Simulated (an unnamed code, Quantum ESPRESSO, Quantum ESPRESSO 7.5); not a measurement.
# 1T-SiSe2, 1 layer: biaxial strain by an ASE script

How do the band edges of 1T-SiSe2, 1 layer move against the vacuum when the sheet is stretched?

Main program and level: Quantum ESPRESSO 7.5; plane-wave DFT, PBE, GBRV ultrasoft pseudopotentials (geometry by the unnamed code with PAW datasets; geometry under PBE).

Most raw output is cut from this account.

## (1) The structure

The cell holds 3 atoms: 2 Se and 1 Si. Cell: a = 3.510 Å, b = 3.510 Å, c = 16.808 Å, α = 90.0°, β = 90.0°, γ = 120.0°. It derives from SiSe2. Vacuum lies along c.

Structure file:

```cif
data_structure
_symmetry_space_group_name_H-M 'P 1'
_symmetry_Int_Tables_number 1
_cell_length_a 3.5100
_cell_length_b 3.5100
_cell_length_c 16.8080
_cell_angle_alpha 90.000
_cell_angle_beta 90.000
_cell_angle_gamma 120.000
_cell_volume 179.33
loop_
_atom_site_label
_atom_site_type_symbol
_atom_site_fract_x
_atom_site_fract_y
_atom_site_fract_z
_atom_site_occupancy
Se1 Se 0.66667 0.33333 0.44621 1
Si2 Si 0.00000 0.00000 0.50000 1
Se3 Se 0.33333 0.66667 0.55379 1
```

This sheet is a model structure: its symmetry is held, and its stability is not tested here.

## (2) Relaxation with the unnamed code

The geometry comes first, from a plane-wave PAW code, so that the later runs on this slab share one structure.

Contents of input.yaml:

```yaml
crystal:
  lattice:
    - [3.51, 0.0, 0.0]
    - [-1.755, 3.0397491673, 0.0]
    - [0.0, 0.0, 16.8080497781]
  atoms:
    - { symbol: Se, position: [0.6666666667, 0.3333333333, 0.4462147661] }
    - { symbol: Si, position: [0.0, 0.0, 0.5] }
    - { symbol: Se, position: [0.3333333333, 0.6666666667, 0.5537852339] }
kpoints:
  mp_grid: { grid: [12, 12, 1] }
hamiltonian:
  xc: pbe
scf:
  occupations: { method: fermi_dirac, width: 0.05 }
  convergence: { dr2_threshold: 1.0e-08 }
efield:
  axis: 3
  dipole_correction: true
  ramp_position: 0.97
  ramp_width: 0.04
relax:
  f_tol: 0.01
  cell: { fix: [c, alpha, beta] }
output:
  write_potential: true
  write_density: true
  volumetric_format: npy
```

On the command line:

```sh
> dft run input.yaml --threads 2 --pin off --max-ram 4096MiB --backend cpu --events-out ev --progress --plain --runs-dir out
```

Elapsed: 21 s, on 2 threads of Arm Neoverse V2, shared host; peak memory 0.4 GiB.

Relaxation path:

| step | energy less that of the first step (eV) | largest force component (eV/Å) | pressure (GPa) | volume (Å³) |
| --- | --- | --- | --- | --- |
| 1 | 0.0000 | 6.9424 | 13.69 | 179.33 |
| 2 | -2.4051 | 4.0197 | 6.21 | 184.03 |
| 3 | -3.5183 | 1.7633 | 2.04 | 182.77 |
| 4 | -3.7180 | 0.5552 | 0.13 | 173.03 |
| 5 | -3.7632 | 0.1113 | 0.24 | 178.38 |
| 6 | -3.7644 | 0.0160 | -0.06 | 179.41 |
| 7 | -3.7644 | 0.0009 | 0.00 | 179.12 |
| 8* | -3.7644 | 0.0009 | 0.00 | 179.12 |

Relaxation steps marked * repeat the geometry before them on a plane-wave basis chosen anew for their cell, so energy and pressure can jump there.

| cell as run | before | after | change |
| --- | --- | --- | --- |
| a (Å) | 3.510 | 3.508 | -0.1 % |
| b (Å) | 3.510 | 3.508 | -0.1 % |

The atoms that moved most (Å, along periodic axes as changes of fractional coordinates times the final cell, across vacuum about the mean position):

| atom | dx | dy | dz | length |
| --- | --- | --- | --- | --- |
| Se1 | 0.000 | 0.000 | -0.533 | 0.533 |
| Se3 | 0.000 | 0.000 | 0.533 | 0.533 |

The relaxed structure:

```xyz
3
Lattice="3.5079 0.0000 0.0000 -1.7540 3.0380 0.0000 0.0000 0.0000 16.8080" Properties=species:S:1:pos:R:3
Se    1.7540    1.0127    6.9673
Si    0.0000    0.0000    8.4040
Se    0.0000    2.0253    9.8408
```

This step gave:

```
free energy                                                      : -11574.9642 eV
energy at zero smearing                                          : -11574.9640 eV
Fermi energy                                                     : -0.4816 eV
gap by band count                                                : 0.4924 eV
symmetry operations                                              : 6
dipole along the normal                                          : -1.54e-5 e·Å
vacuum level at the upper face over a Fermi level inside the gap : 5.396 eV
vacuum level at the lower face over a Fermi level inside the gap : 5.396 eV
```

## (3) Running the series

Under ESM bc1 levels count from the vacuum, or from the mean of the two vacuum levels where the sheet has a dipole, so band edges at unlike strains can be compared.

Level of this step: plane-wave DFT, PBE, GBRV ultrasoft pseudopotentials (Quantum ESPRESSO 7.5).

Contents of run.py:

```python
import json
import numpy as np
from ase import Atoms
from ase.calculators.espresso import Espresso, EspressoProfile

profile = EspressoProfile(command='mpirun -n 2 pw.x -nk 2', pseudo_dir='../pseudo')
pseudopotentials = {'Se': 'se_pbe_v1.uspp.F.UPF', 'Si': 'si_pbe_v1.uspp.F.UPF'}
system = {'ecutwfc': 40, 'ecutrho': 200, 'occupations': 'smearing', 'smearing': 'fd', 'degauss': 0.002}


def calculator(name, kpts, **extra):
    data = dict(control=dict(tprnfor=True, verbosity='high', disk_io='none'),
                system=system | extra,
                electrons=dict(conv_thr=1e-09, mixing_beta=0.4, mixing_mode='plain',
                               electron_maxstep=100))
    return Espresso(profile=profile, directory=name, pseudopotentials=pseudopotentials, kpts=kpts, input_data=data)


def centre(atoms):
    z = atoms.positions[:, 2]
    atoms.positions[:, 2] -= (z.max() + z.min()) / 2  # ESM wants the slab about z = 0
    return atoms

sheet = Atoms(
    ['Se', 'Si', 'Se'],
    scaled_positions=[
        [0.6666666667, 0.3333333333, 0.4145210553],
        [0.0000000000, 0.0000000000, 0.5000000159],
        [0.3333333333, 0.6666666667, 0.5854789288]],
    cell=[
        [3.507947117338, 0.000000000000, 0.000000000000],
        [-1.753973558669, 3.037971318747, 0.000000000000],
        [0.000000000000, 0.000000000000, 16.808049778100]],
    pbc=True)

rows = []
for strain in [-0.03, -0.015, 0.0, 0.015, 0.03]:
    atoms = sheet.copy()
    atoms.set_cell(sheet.cell.array * [[1 + strain], [1 + strain], [1]], scale_atoms=True)
    atoms = centre(atoms)
    atoms.calc = calculator(f's{strain:+.3f}', (12, 12, 1), assume_isolated='esm', esm_bc='bc1', nbnd=12)
    energy = atoms.get_potential_energy()
    levels = np.array([atoms.calc.get_eigenvalues(kpt=i) for i in range(len(atoms.calc.get_ibz_k_points()))])
    top, bottom = levels[:, 7].max(), levels[:, 8].min()
    direct = (levels[:, 8] - levels[:, 7]).min()
    rows.append([strain, energy, top, bottom, direct])
    print(f'strain {strain:+.3f}: E = {energy:.5f} eV, valence top {top:.3f}, conduction bottom {bottom:.3f}, '
          f'gap {bottom - top:.3f}, least direct gap {direct:.3f} eV')

x, energy, top, bottom, direct = np.array(rows).T
area = np.linalg.norm(np.cross(*sheet.cell[:2]))
stiffness = np.polyfit(x, energy, 2)[0] / area * 16.0218  # C11 + C12, heights clamped
print(f'valence and conduction edges move by {np.polyfit(x, top, 1)[0]:.2f} and {np.polyfit(x, bottom, 1)[0]:.2f} eV per unit biaxial strain')
print(f'C11 + C12 with clamped heights: {stiffness:.1f} N/m')
json.dump(dict(rows=rows, stiffness=stiffness), open('result.json', 'w'))
```

On the command line:

```sh
> OMP_NUM_THREADS=1 python run.py
```

Read from the output:

| Property | Result |
| --- | --- |
| biaxial stiffness | 125.8 N/m |

Band edge from the vacuum level against biaxial strain:

| biaxial strain (%) | valence top (eV) | conduction bottom (eV) |
| --- | --- | --- |
| -3.00 | -5.36 | -4.96 |
| -1.50 | -5.52 | -5.07 |
| 0.00 | -5.67 | -5.18 |
| 1.50 | -5.80 | -5.27 |
| 3.00 | -5.91 | -5.36 |

The gap by biaxial strain:

| biaxial strain (%) | on the mesh (eV) | least direct (eV) |
| --- | --- | --- |
| -3.00 | 0.406 | 1.14 |
| -1.50 | 0.451 | 1.11 |
| 0.00 | 0.490 | 1.09 |
| 1.50 | 0.526 | 1.06 |
| 3.00 | 0.557 | 1.03 |

Table of energy over the lowest by biaxial strain:

| biaxial strain (%) | energy over the lowest (meV) |
| --- | --- |
| -3.00 | 82.4 |
| -1.50 | 19.9 |
| 0.00 | 0 |
| 1.50 | 17.6 |
| 3.00 | 68.2 |

## (4) Running the series: vdW-DF-cx, GBRV ultrasoft

Level of this step: plane-wave DFT, vdW-DF-cx, GBRV ultrasoft pseudopotentials made under PBE (Quantum ESPRESSO 7.5). input_dft overrides the functional of the files.

run.py, as its differences from the input of step 3:

```diff
@@ -7,3 +7,3 @@
 pseudopotentials = {'Se': 'se_pbe_v1.uspp.F.UPF', 'Si': 'si_pbe_v1.uspp.F.UPF'}
-system = {'ecutwfc': 40, 'ecutrho': 200, 'occupations': 'smearing', 'smearing': 'fd', 'degauss': 0.002}
+system = {'ecutwfc': 40, 'ecutrho': 200, 'input_dft': 'vdw-df-cx', 'occupations': 'smearing', 'smearing': 'fd', 'degauss': 0.002}
```

On the command line:

```sh
> OMP_NUM_THREADS=1 python run.py
```

This step gave:

- biaxial stiffness: 122.7 N/m

Band edge from the vacuum level against biaxial strain:

| biaxial strain (%) | valence top (eV) | conduction bottom (eV) |
| --- | --- | --- |
| -3.00 | -5.50 | -5.09 |
| -1.50 | -5.66 | -5.20 |
| 0.00 | -5.80 | -5.30 |
| 1.50 | -5.93 | -5.40 |
| 3.00 | -6.04 | -5.48 |

The gap by biaxial strain:

| biaxial strain (%) | on the mesh (eV) | least direct (eV) |
| --- | --- | --- |
| -3.00 | 0.412 | 1.15 |
| -1.50 | 0.456 | 1.12 |
| 0.00 | 0.494 | 1.09 |
| 1.50 | 0.528 | 1.06 |
| 3.00 | 0.557 | 1.03 |

Table of energy over the lowest by biaxial strain:

| biaxial strain (%) | energy over the lowest (meV) |
| --- | --- |
| -3.00 | 39.0 |
| -1.50 | 0 |
| 0.00 | 2.80 |
| 1.50 | 41.2 |
| 3.00 | 113 |

## (5) The arithmetic

Under equal strain ε in the plane, E = A (C11 + C12) ε². From the points at ±1.5 %: d²E/dε² = (19.92 + 17.60 − 2 × 0.00) meV / 0.015² = 167 eV, and 167/(2 × 10.657 Å²) × 16.02 = 125 N/m.

## (6) Results

* C11 + C12, heights clamped, PBE, GBRV ultrasoft: 126 N/m
* gap on the mesh at zero strain, PBE, GBRV ultrasoft: 0.49 eV
* valence top below the vacuum at zero strain, PBE, GBRV ultrasoft: 5.67 eV
* shift of the valence top per unit biaxial strain, PBE, GBRV ultrasoft: -9.1 eV
* shift of the conduction bottom per unit biaxial strain, PBE, GBRV ultrasoft: -6.6 eV
* C11 + C12, heights clamped, vdW-DF-cx, GBRV ultrasoft (made under PBE): 123 N/m
* gap on the mesh at zero strain, vdW-DF-cx, GBRV ultrasoft (made under PBE): 0.49 eV
* valence top below the vacuum at zero strain, vdW-DF-cx, GBRV ultrasoft (made under PBE): 5.80 eV
* shift of the valence top per unit biaxial strain, vdW-DF-cx, GBRV ultrasoft (made under PBE): -8.9 eV
* shift of the conduction bottom per unit biaxial strain, vdW-DF-cx, GBRV ultrasoft (made under PBE): -6.5 eV

**Reading.** The sheet's biaxial stiffness comes to 126 N/m and its gap at zero strain to 0.49 eV (PBE, GBRV ultrasoft). From −3 % to +3 % the gap on the mesh goes from 0.41 to 0.56 eV; it is indirect at every strain. Heights are clamped under strain, which makes a sheet with several atomic planes too stiff. Zero strain is the PBE cell; under vdW-DF-cx the energy is lowest near -0.8 %, so its stiffness is taken away from its own minimum. Semilocal gaps are too small. Spin-orbit coupling is left out; depending on the atoms that carry the levels of interest, it can split and shift them by tens to hundreds of meV.

[Logs are printed without paths, hosts, clocks, repeated set-up lines and the standing remarks that a program may print on its own settings, such as how far it seeks lower states.]

[Hosts, paths, dates, database ids (printed as entryN), source tags and the programs' standing remarks are cut or masked in the printed files.]

[Maps of the electrostatic potential energy from the unnamed code leave out the sawtooth potential of an applied field or a dipole correction, so their vacuum need not be flat; planar profiles and work functions include it.]
